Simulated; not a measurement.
Consider Al5InSb5As (zincblende [001] superlattice).

The cell holds 12 atoms: 1 In, 1 As, 5 Al and 5 Sb. Its edges and angles: a = 4.352 Å, b = 4.340 Å, c = 18.379 Å, α = 90.0°, β = 90.0°, γ = 90.0°. It derives from InAs. Regions: InAs, 2 atoms (1 In and 1 As); AlSb, 10 atoms (5 Al and 5 Sb). The structure's axis is c.

```xyz
12
Lattice="4.3521 0.0000 0.0000 0.0000 4.3397 0.0000 0.0000 0.0000 18.3785" Properties=species:S:1:pos:R:3 pbc="T T T"
In    0.0000    0.0000    0.9245
As    2.1760    0.0000    2.4460
Al    2.1760    2.1699    3.7314
Sb    0.0000    2.1699    5.2595
Al    0.0000    0.0000    6.7998
Sb    2.1760    0.0000    8.3377
Al    2.1760    2.1699    9.8809
Sb    0.0000    2.1699   11.4177
Al    0.0000    0.0000   12.9618
Sb    2.1760    0.0000   14.4991
Al    2.1760    2.1699   16.0455
Sb    0.0000    2.1699   17.5632
```

The structure was relaxed with PBEsol. The runs that relaxed it are not among those shown. Spin-orbit coupling is left out unless a run names it.

Gaps computed with an electronic-structure code without a self-energy: PBEsol 0.82 eV.

**Question.** What gap should G0W0 on PBEsol give (4×4×2 mesh, 1447 empty bands, screening to 150 eV, PAW set soft_1 files)?

About 1.44 eV: on its mesh the run moves the gap from 0.82 eV by +0.62 eV. Bands and cutoff are finite, so the gap is not at the basis limit. The miss can reach some tenths of an eV and take either sign; the mesh is an error of its own. The 4×4×2 mesh is coarse for this cell (its supercell is 17 Å along the shortest edge). The RPA ε∞ on it, from the PBEsol start, is 13.81, 17.96 and 18.57; such meshes misread the long-range screening, most where the gap is narrow. The many-body steps are scalar-relativistic: spin-orbit coupling is not in them.

Run times and hardware (PBEsol, Al5InSb5As, 12 atoms, cutoff 420 eV), all on 1 × NVIDIA H100 80GB HBM3 (shared by up to 6 runs) with 3 threads of AMD EPYC 7R13 (Zen 3), shared host:

| run | k-mesh | empty bands | screening cutoff | frequencies | wall time |
| --- | --- | --- | --- | --- | --- |
| SCF and bands | 6×6×2 | – | – | – | 15 s |
| G0W0 | 4×4×2 | 1447 | 150 eV | contour deformation | 5.4 min |

[Paths, hosts, dates, memory and timing lines, banners, echoed tables and standing remarks are left out of the program output.]

[Logs are printed without paths, hosts, clocks, repeated set-up lines and the standing remarks that a program may print on its own settings, such as how far it seeks lower states.]

[Runs of the session that timed out or met a known fault of the program may be left out.]

[Cells called generated may have been cut or substituted from an entry of the Crystallography Open Database or the Materials Project.]

[Hosts, paths, dates, database ids (printed as entryN), source tags and the programs' standing remarks are cut or masked in the printed files.]
